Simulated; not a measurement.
The crystal is SnS2 (1T monolayer).

The cell holds 3 atoms: 1 Sn and 2 S. Its edges and angles: a = 3.667 Å, b = 3.667 Å, c = 29.100 Å, α = 90.0°, β = 90.0°, γ = 120.0°. Vacuum lies along c.

```
Sn S
1.0
     3.66654    0.00000    0.00000
    -1.83327    3.17531    0.00000
     0.00000    0.00000   29.10000
Sn S
1 2
Direct
  0.00000 0.00000 0.50000
  0.33333 0.66667 0.55096
  0.66667 0.33333 0.44904
```

The structure was relaxed with PBE-D3(BJ). At the settings of the band run the largest force is still 0.07 eV/Å. The runs that relaxed it are not among those shown.

Gaps computed with an electronic-structure code without a self-energy: PBE 1.57 eV, PBE+SOC 1.57 eV and HSE06 2.39 eV.

Q: What gap should G0W0 on PBE give (6×6×1 mesh, 450 empty bands, screening to 70 eV, PAW set soft_1 files)?

About 2.85 eV: on its mesh the run moves the gap from 1.58 eV by +1.28 eV. Among the scalar-relativistic levels given, HSE06 is nearest (−0.46 eV). Bands and cutoff are finite, so the gap is not at the basis limit. The miss can reach some tenths of an eV and take either sign; the mesh is an error of its own. The mesh in the plane is coarse for a sheet; gap and any exciton binding can still move on denser ones. The many-body steps are scalar-relativistic: spin-orbit coupling is not in them.

Measured cost of this study's runs, whether or not they are used above (SnS2, 3 atoms, k-mesh 6×6×1, cutoff 420 eV), all on 1 × NVIDIA H100 80GB HBM3 (shared by up to 6 runs) with 3 threads of AMD EPYC 7R13 (Zen 3), shared host:

| run | level | empty bands | screening cutoff | frequencies | wall time |
| --- | --- | --- | --- | --- | --- |
| SCF and bands | PBE | – | – | – | 9.3 s |
| G0W0 | PBE | 450 | 70 eV | contour deformation | 23 s |
| SCF and bands | HSE06 | – | – | – | 24 s |
| SCF and bands | PBE, spin-orbit | – | – | – | 11 s |

[Paths, hosts, dates, memory and timing lines, banners, echoed tables and standing remarks are left out of the program output.]

[Logs are printed without paths, hosts, clocks, repeated set-up lines and the standing remarks that a program may print on its own settings, such as how far it seeks lower states.]

[Runs of the session that timed out or met a known fault of the program may be left out.]

[Cells called generated may have been cut or substituted from an entry of the Crystallography Open Database or the Materials Project.]

[Hosts, paths, dates, database ids (printed as entryN), source tags and the programs' standing remarks are cut or masked in the printed files.]
